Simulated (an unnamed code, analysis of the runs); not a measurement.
# linear C chain: one bond drawn out, part 3 of 4

How fast does the current decay across a gap in a linear C chain?

unnamed code; DFT PBE, plane waves, PAW; relaxation of a chain's period (the session's first sound run).

So far, transmission at the energy nearest the Fermi level, one spin: step 4 (the open system, stretch of the bond -0.2 Å, k-mesh 1×1×6) 1.87; step 5 (stretch of the bond 0.3 Å) 1.70.

## Step 7: Transmission between the leads, stretch of the bond 0.7 Å, k-mesh 1×1×6

This step: DFT PBE, plane waves, PAW; transmission of a junction in a chain (unnamed code).

The bond is now opened by 0.7 Å, the other bonds kept.

The cell differs from the one that the last finished run ended in (c 20.820 → 21.220 Å).

input.yaml

```yaml
crystal:
  lattice:
    - [7.5, 0.0, 0.0]
    - [0.0, 7.5, 0.0]
    - [0.0, 0.0, 21.2202488094]
  atoms:
    - { symbol: C, position: [0.5, 0.5, 0.0] }
    - { symbol: C, position: [0.5, 0.5, 0.06043829] }
    - { symbol: C, position: [0.5, 0.5, 0.12087658] }
    - { symbol: C, position: [0.5, 0.5, 0.18131487] }
    - { symbol: C, position: [0.5, 0.5, 0.24175316] }
    - { symbol: C, position: [0.5, 0.5, 0.30219145] }
    - { symbol: C, position: [0.5, 0.5, 0.36262974] }
    - { symbol: C, position: [0.5, 0.5, 0.42306803] }
    - { symbol: C, position: [0.5, 0.5, 0.51649368] }
    - { symbol: C, position: [0.5, 0.5, 0.57693197] }
    - { symbol: C, position: [0.5, 0.5, 0.63737026] }
    - { symbol: C, position: [0.5, 0.5, 0.69780855] }
    - { symbol: C, position: [0.5, 0.5, 0.75824684] }
    - { symbol: C, position: [0.5, 0.5, 0.81868513] }
    - { symbol: C, position: [0.5, 0.5, 0.87912342] }
    - { symbol: C, position: [0.5, 0.5, 0.93956171] }
kpoints:
  mp_grid: { grid: [1, 1, 6] }
scf:
  occupations: { method: fermi_dirac, width: 0.05 }
hamiltonian:
  xc: pbe
output:
  transmission:
    e_range: [-2, 2]
    de: 0.035
    kmesh: [1, 1]
    reduced_basis: true
    leads: [[15, 0]]
  dos: { projected: true, e_range: [-4, 3] }
  write_potential: true
  write_density: true
  volumetric_format: npy
```

Started as:

```console
$ dft run input.yaml --threads 4 --pin off --max-ram 8192MiB --backend cpu --events-out ev --progress --plain --runs-dir out
```

Numbers of over 12 decimals in the logs are rounded to 6 here.

The program printed:

```text
[...]
Crystal: 16 atoms, lattice volume = 1193.639 Å³
Basis set: ecut = 420 eV, 23375 PW (Γ)
Bands: 48, of which v1, the nominal top of the filled ones, is band 32 counted from 1 (31 counted from 0)
Symmetry: 16 space group operations
[...]
k-points: 4 of 6
[...]
basis      : 497 plane waves across, 27 finite elements along
  points     : 1, standing for a mesh of 1 x 1
[...]
filled         : 46.1 meV over the level at which it is neutral
    channels       : 2.000000e0 a spin
[...]
junction   : crystal 0 to crystal 0, -0.11 to 19.83 Å
    transmission   : 7.939141e-1 a spin
[...]
conductance    : 1.0934e14 S/m² at 300 K (1.0934e14 on every other energy)
[...]
resistance     : 5.5157e-3 Ω µm² beyond half of each lead's own
[key lines of the parts left out:]
SCF converged after 10 iterations
Free energy (F): -3994.560502 eV
Fermi energy:    -3.897816 eV
```

It took 13 s on 4 threads of Intel Xeon Platinum 8488C (Sapphire Rapids), shared host; peak memory 1.7 GiB.

Table of transmission, one spin by energy, zero at the Fermi level:

energy (eV), transmission, one spin and a bar from the least value:
```
    -2.00      0.483 
    -1.90      0.491 #
    -1.79      0.500 ##
    -1.69      0.511 ###
    -1.58      0.524 ####
    -1.48      0.540 #####
    -1.37      0.557 #######
    -1.23      0.583 ##########
    -1.12      0.605 ############
    -1.02      0.628 ##############
    -0.92      0.651 ################
    -0.81      0.675 ##################
    -0.70      0.698 #####################
    -0.60      0.720 #######################
    -0.49      0.740 #########################
    -0.39      0.757 ##########################
    -0.28      0.772 ############################
    -0.18      0.783 #############################
    -0.07      0.791 #############################
    -0.01      0.794 ##############################
     0.07      0.796 ##############################
     0.14      0.797 ##############################
     0.17      0.797 ##############################
     0.28      0.795 ##############################
     0.38      0.791 #############################
     0.48      0.785 #############################
     0.59      0.779 ############################
     0.69      0.772 ############################
     0.80      0.765 ###########################
     0.91      0.758 ##########################
     1.01      0.752 ##########################
     1.11      0.747 #########################
     1.22      0.742 #########################
     1.36      0.738 ########################
     1.47      0.737 ########################
     1.57      0.736 ########################
     1.68      0.737 ########################
     1.78      0.739 ########################
     1.89      0.742 #########################
     1.99      0.745 #########################
```

The conductance is 0.794 G₀, with 2 channels a spin open in the lead. The conductance is 0.47 times that of the last run that gave one. The lead's Hamiltonian steps by 3.9 meV, which the program lets pass, though it counts in the error estimate.

## Step 8: Transmission between the leads, stretch of the bond 1.2 Å, k-mesh 1×1×6

The bond is now opened by 1.2 Å, the other bonds kept.

The cell differs from the one that the last finished run ended in (c 21.220 → 21.720 Å).

input.yaml, the sections that differ from step 7:

```yaml
crystal:
  lattice:
    - [7.5, 0.0, 0.0]
    - [0.0, 7.5, 0.0]
    - [0.0, 0.0, 21.7202488094]
  atoms:
    - { symbol: C, position: [0.5, 0.5, 0.0] }
    - { symbol: C, position: [0.5, 0.5, 0.059047001] }
    - { symbol: C, position: [0.5, 0.5, 0.118094002] }
    - { symbol: C, position: [0.5, 0.5, 0.177141003] }
    - { symbol: C, position: [0.5, 0.5, 0.236188004] }
    - { symbol: C, position: [0.5, 0.5, 0.295235004] }
    - { symbol: C, position: [0.5, 0.5, 0.354282005] }
    - { symbol: C, position: [0.5, 0.5, 0.413329006] }
    - { symbol: C, position: [0.5, 0.5, 0.527623993] }
    - { symbol: C, position: [0.5, 0.5, 0.586670994] }
    - { symbol: C, position: [0.5, 0.5, 0.645717995] }
    - { symbol: C, position: [0.5, 0.5, 0.704764996] }
    - { symbol: C, position: [0.5, 0.5, 0.763811996] }
    - { symbol: C, position: [0.5, 0.5, 0.822858997] }
    - { symbol: C, position: [0.5, 0.5, 0.881905998] }
    - { symbol: C, position: [0.5, 0.5, 0.940952999] }
# kpoints, scf, hamiltonian, output: as in step 7
```

The program printed:

```text
[...]
Crystal: 16 atoms, lattice volume = 1221.764 Å³
Basis set: ecut = 420 eV, 23921 PW (Γ)
Bands: 48, of which v1, the nominal top of the filled ones, is band 32 counted from 1 (31 counted from 0)
Symmetry: 16 space group operations
[...]
k-points: 4 of 6
[...]
points     : 1, standing for a mesh of 1 x 1
[...]
filled         : 182.6 meV under the level at which it is neutral
    channels       : 2.000000e0 a spin
[...]
junction   : crystal 0 to crystal 0, -0.11 to 20.33 Å
    transmission   : 1.129985e-1 a spin
[...]
conductance    : 1.5578e13 S/m² at 300 K (1.5580e13 on every other energy)
[...]
resistance     : 6.0564e-2 Ω µm² beyond half of each lead's own
[key lines of the parts left out:]
SCF converged after 14 iterations
Free energy (F): -3992.720308 eV
Fermi energy:    -4.373413 eV
```

It took 14 s on 4 threads; peak memory 1.7 GiB.

Table of transmission, one spin by energy, zero at the Fermi level:

```csv
energy (eV),"transmission, one spin"
-2.00,0.0312
-1.90,0.0338
-1.79,0.0367
-1.69,0.0397
-1.58,0.0430
-1.48,0.0465
-1.37,0.0503
-1.23,0.0558
-1.12,0.0603
-1.02,0.0651
-0.92,0.0702
-0.81,0.0755
-0.70,0.0810
-0.60,0.0865
-0.49,0.0919
-0.39,0.0972
-0.28,0.102
-0.18,0.107
-0.07,0.111
-0.01,0.113
0.07,0.115
0.17,0.118
0.28,0.119
0.38,0.121
0.48,0.122
0.59,0.122
0.69,0.122
0.80,0.122
0.91,0.122
1.01,0.121
1.11,0.121
1.22,0.121
1.36,0.121
1.47,0.121
1.57,0.122
1.68,0.123
1.78,0.124
1.89,0.126
1.99,0.128
```

The conductance is 0.113 G₀, with 2 channels a spin open in the lead. The conductance is 0.14 times that of the last run that gave one. The lead's Hamiltonian steps by 2.9 meV, which the program lets pass, though it counts in the error estimate.

## Step 9: The open system, stretch of the bond 1.8 Å, k-mesh 1×1×6

The bond is now opened by 1.8 Å, the other bonds kept.

The cell differs from the one that the last finished run ended in (c 21.720 → 22.320 Å).

input.yaml

```yaml
crystal:
  lattice:
    - [7.5, 0.0, 0.0]
    - [0.0, 7.5, 0.0]
    - [0.0, 0.0, 22.3202488094]
  atoms:
    - { symbol: C, position: [0.5, 0.5, 0.0] }
    - { symbol: C, position: [0.5, 0.5, 0.057459734] }
    - { symbol: C, position: [0.5, 0.5, 0.114919467] }
    - { symbol: C, position: [0.5, 0.5, 0.172379201] }
    - { symbol: C, position: [0.5, 0.5, 0.229838934] }
    - { symbol: C, position: [0.5, 0.5, 0.287298668] }
    - { symbol: C, position: [0.5, 0.5, 0.344758402] }
    - { symbol: C, position: [0.5, 0.5, 0.402218135] }
    - { symbol: C, position: [0.5, 0.5, 0.540322131] }
    - { symbol: C, position: [0.5, 0.5, 0.597781865] }
    - { symbol: C, position: [0.5, 0.5, 0.655241598] }
    - { symbol: C, position: [0.5, 0.5, 0.712701332] }
    - { symbol: C, position: [0.5, 0.5, 0.770161066] }
    - { symbol: C, position: [0.5, 0.5, 0.827620799] }
    - { symbol: C, position: [0.5, 0.5, 0.885080533] }
    - { symbol: C, position: [0.5, 0.5, 0.942540266] }
kpoints:
  mp_grid: { grid: [1, 1, 6] }
scf:
  occupations: { method: fermi_dirac, width: 0.05 }
hamiltonian:
  xc: pbe
output:
  transmission:
    e_range: [-2, 2]
    de: 0.035
    kmesh: [1, 1]
    reduced_basis: true
    leads: [[15, 0]]
  dos: { projected: true, e_range: [-4, 3] }
  write_potential: true
  write_density: true
  volumetric_format: npy
  elf: true
```

The program printed:

```text
[...]
Crystal: 16 atoms, lattice volume = 1255.514 Å³
Basis set: ecut = 420 eV, 24603 PW (Γ)
Bands: 48, of which v1, the nominal top of the filled ones, is band 32 counted from 1 (31 counted from 0)
Symmetry: 16 space group operations
[...]
k-points: 4 of 6
[...]
points     : 1, standing for a mesh of 1 x 1
[...]
filled         : 59.3 meV under the level at which it is neutral
    channels       : 2.000000e0 a spin
[...]
junction   : crystal 0 to crystal 0, -0.11 to 20.93 Å
    transmission   : 8.599411e-3 a spin
[...]
conductance    : 1.1865e12 S/m² at 300 K (1.1867e12 on every other energy)
[...]
resistance     : 8.3922e-1 Ω µm² beyond half of each lead's own
[key lines of the parts left out:]
SCF converged after 15 iterations
Free energy (F): -3992.834749 eV
Fermi energy:    -4.501132 eV
```

Wall time 15 s (4 threads); peak memory 1.7 GiB; 53 s of CPU time.

The transmission, one spin by energy, zero at the Fermi level:

energy (eV), transmission, one spin and a bar from the least value:
```
   -2.000     0.0013 
   -1.895     0.0015 
   -1.790     0.0016 #
   -1.685     0.0018 #
   -1.615     0.0020 ##
   -1.510     0.0022 ##
   -1.405     0.0025 ###
   -1.300     0.0028 ####
   -1.195     0.0032 #####
   -1.090     0.0036 ######
   -0.985     0.0040 #######
   -0.915     0.0043 ########
   -0.810     0.0048 #########
   -0.705     0.0053 ###########
   -0.600     0.0058 ############
   -0.495     0.0064 #############
   -0.390     0.0069 ###############
   -0.285     0.0074 ################
   -0.215     0.0077 #################
   -0.110     0.0082 ##################
   -0.005     0.0086 ###################
    0.100     0.0090 ####################
    0.205     0.0093 #####################
    0.310     0.0096 ######################
    0.415     0.0098 #######################
    0.485     0.0099 #######################
    0.590     0.0101 #######################
    0.695     0.0103 ########################
    0.800     0.0104 ########################
    0.905     0.0105 ########################
    1.010     0.0107 #########################
    1.115     0.0108 #########################
    1.185     0.0109 ##########################
    1.290     0.0111 ##########################
    1.395     0.0113 ##########################
    1.500     0.0115 ###########################
    1.605     0.0118 ############################
    1.710     0.0121 #############################
    1.815     0.0124 #############################
    1.885     0.0126 ##############################
```

The conductance is 0.00861 G₀, with 2 channels a spin open in the lead. The conductance is 0.076 times that of the last run that gave one. The lead's Hamiltonian steps by 8.8 meV, which the program lets pass, though it counts in the error estimate.

## Step 10: Landauer integrals

This step: Landauer integrals over the computed T(E), interpolated linearly between its energies (analysis of the runs above).

Numbers from this step:

```yaml
conductance_at_300_k_interpolated_from_t_e: 0.008613 G₀
thermopower_at_300_k: -3.157 μV/K
lorenz_number_over_l0: 0.9973
```

T(E) held rigid; rough near sharp steps of T(E). Conductance at 300 K against shift of the leads' level:

```csv
shift of the leads' level (eV),conductance at 300 K (G₀)
-1.65,0.00191
-1.55,0.00213
-1.40,0.00253
-1.30,0.00283
-1.20,0.00316
-1.10,0.00353
-0.95,0.00415
-0.85,0.00460
-0.75,0.00508
-0.65,0.00557
-0.50,0.00633
-0.40,0.00684
-0.30,0.00732
-0.15,0.00801
-0.05,0.00842
0.05,0.00879
0.15,0.00912
0.30,0.00953
0.40,0.00976
0.50,0.00995
0.65,0.0102
0.75,0.0103
0.85,0.0105
0.95,0.0106
1.10,0.0108
1.20,0.0110
1.30,0.0111
1.40,0.0113
1.55,0.0116
1.65,0.0119
```

T(E) held rigid; rough near sharp steps of T(E). Table of thermopower at 300 K by shift of the leads' level:

```csv
shift of the leads' level (eV),thermopower at 300 K (μV/K)
-1.65,-8.15
-1.55,-8.21
-1.45,-8.25
-1.40,-8.25
-1.30,-8.23
-1.20,-8.15
-1.10,-8.02
-1.05,-7.93
-0.95,-7.70
-0.85,-7.40
-0.75,-7.03
-0.65,-6.60
-0.60,-6.37
-0.50,-5.87
-0.40,-5.33
-0.30,-4.78
-0.20,-4.22
-0.15,-3.95
-0.05,-3.41
0.05,-2.91
0.15,-2.46
0.20,-2.25
0.30,-1.88
0.40,-1.57
0.50,-1.32
0.60,-1.13
0.65,-1.06
0.75,-0.960
0.85,-0.911
0.95,-0.908
1.05,-0.945
1.10,-0.977
1.20,-1.06
1.30,-1.17
1.40,-1.30
1.45,-1.37
1.55,-1.52
1.65,-1.67
```

The two levels move by half the bias each and T(E) is held rigid. Table of current from the zero-bias T(E) by bias:

```csv
bias (V),current from the zero-bias T(E) (μA)
0.000,0
0.100,0.0667
0.200,0.133
0.300,0.200
0.400,0.266
0.500,0.332
0.600,0.397
0.700,0.463
0.800,0.527
0.900,0.591
1.000,0.655
1.100,0.717
1.200,0.779
1.300,0.841
1.400,0.902
1.500,0.962
1.600,1.02
1.700,1.08
1.800,1.14
1.900,1.20
2.000,1.25
```

The thermopower is -3.16 μV/K. The Lorenz ratio is 1.00, where the Wiedemann-Franz law gives 1. Moving the level by up to 0.1 eV either way gives -3.7 to -2.7 μV/K.

## Step 11: Transmission, stretch of the bond 2.5 Å, k-mesh 1×1×6

This step: DFT PBE, plane waves, PAW; transmission of a junction in a chain (unnamed code).

The bond is now opened by 2.5 Å, the other bonds kept.

The cell differs from the one that the last finished run ended in (c 22.320 → 23.020 Å).

input.yaml

```yaml
crystal:
  lattice:
    - [7.5, 0.0, 0.0]
    - [0.0, 7.5, 0.0]
    - [0.0, 0.0, 23.0202488094]
  atoms:
    - { symbol: C, position: [0.5, 0.5, 0.0] }
    - { symbol: C, position: [0.5, 0.5, 0.055712497] }
    - { symbol: C, position: [0.5, 0.5, 0.111424995] }
    - { symbol: C, position: [0.5, 0.5, 0.167137492] }
    - { symbol: C, position: [0.5, 0.5, 0.222849989] }
    - { symbol: C, position: [0.5, 0.5, 0.278562487] }
    - { symbol: C, position: [0.5, 0.5, 0.334274984] }
    - { symbol: C, position: [0.5, 0.5, 0.389987481] }
    - { symbol: C, position: [0.5, 0.5, 0.554300021] }
    - { symbol: C, position: [0.5, 0.5, 0.610012519] }
    - { symbol: C, position: [0.5, 0.5, 0.665725016] }
    - { symbol: C, position: [0.5, 0.5, 0.721437513] }
    - { symbol: C, position: [0.5, 0.5, 0.777150011] }
    - { symbol: C, position: [0.5, 0.5, 0.832862508] }
    - { symbol: C, position: [0.5, 0.5, 0.888575005] }
    - { symbol: C, position: [0.5, 0.5, 0.944287503] }
kpoints:
  mp_grid: { grid: [1, 1, 6] }
scf:
  occupations: { method: fermi_dirac, width: 0.05 }
hamiltonian:
  xc: pbe
output:
  transmission:
    e_range: [-2, 2]
    de: 0.035
    kmesh: [1, 1]
    reduced_basis: true
    leads: [[15, 0]]
  dos: { projected: true, e_range: [-4, 3] }
  write_potential: true
  write_density: true
  volumetric_format: npy
```

The program printed:

```text
[...]
Crystal: 16 atoms, lattice volume = 1294.889 Å³
Basis set: ecut = 420 eV, 25349 PW (Γ)
Bands: 48, of which v1, the nominal top of the filled ones, is band 32 counted from 1 (31 counted from 0)
Symmetry: 16 space group operations
[...]
k-points: 4 of 6
[...]
basis      : 497 plane waves across, 29 finite elements along
  points     : 1, standing for a mesh of 1 x 1
[...]
filled         : 40.3 meV under the level at which it is neutral
    channels       : 2.000000e0 a spin
[...]
junction   : crystal 0 to crystal 0, -0.11 to 21.63 Å
    transmission   : 6.615004e-4 a spin
[...]
conductance    : 9.1338e10 S/m² at 300 K (9.1367e10 on every other energy)
[...]
resistance     : 1.0945e1 Ω µm² beyond half of each lead's own
[key lines of the parts left out:]
SCF converged after 13 iterations
Free energy (F): -3992.976619 eV
Fermi energy:    -4.624945 eV
```

Run time: 14 s. Hardware: 4 threads; peak memory 1.8 GiB.

Table of transmission, one spin by energy, zero at the Fermi level:

energy (eV), transmission, one spin and a bar:
```
   -2.000    0.00008 
   -1.895    0.00009 
   -1.790    0.00010 #
   -1.685    0.00011 #
   -1.615    0.00012 #
   -1.510    0.00014 ##
   -1.405    0.00016 ##
   -1.300    0.00018 ###
   -1.195    0.00021 ###
   -1.090    0.00024 ####
   -0.985    0.00027 #####
   -0.915    0.00029 ######
   -0.810    0.00033 ######
   -0.705    0.00037 ########
   -0.600    0.00041 #########
   -0.495    0.00046 ##########
   -0.390    0.00050 ###########
   -0.285    0.00055 ############
   -0.215    0.00058 #############
   -0.110    0.00062 ##############
   -0.005    0.00066 ###############
    0.100    0.00070 ################
    0.205    0.00073 #################
    0.310    0.00077 ##################
    0.415    0.00080 ##################
    0.485    0.00081 ###################
    0.590    0.00084 ###################
    0.695    0.00086 ####################
    0.800    0.00089 #####################
    0.905    0.00091 #####################
    1.010    0.00094 ######################
    1.115    0.00097 #######################
    1.185    0.00099 #######################
    1.290    0.00102 ########################
    1.395    0.00105 #########################
    1.500    0.00109 ##########################
    1.605    0.00113 ###########################
    1.710    0.00117 ############################
    1.815    0.00122 #############################
    1.885    0.00126 ##############################
```

The conductance is 6.6e-4 G₀, with 2 channels a spin open in the lead. The conductance is 0.077 times that of the last run that gave one. The lead's Hamiltonian steps by 10.6 meV, which the program lets pass, though it counts in the error estimate.

(Continued in part 4 of 4.)

[Logs are printed without paths, hosts, clocks, repeated set-up lines and the standing remarks that a program may print on its own settings, such as how far it seeks lower states.]

[Hosts, paths, dates, database ids (printed as entryN), source tags and the programs' standing remarks are cut or masked in the printed files.]
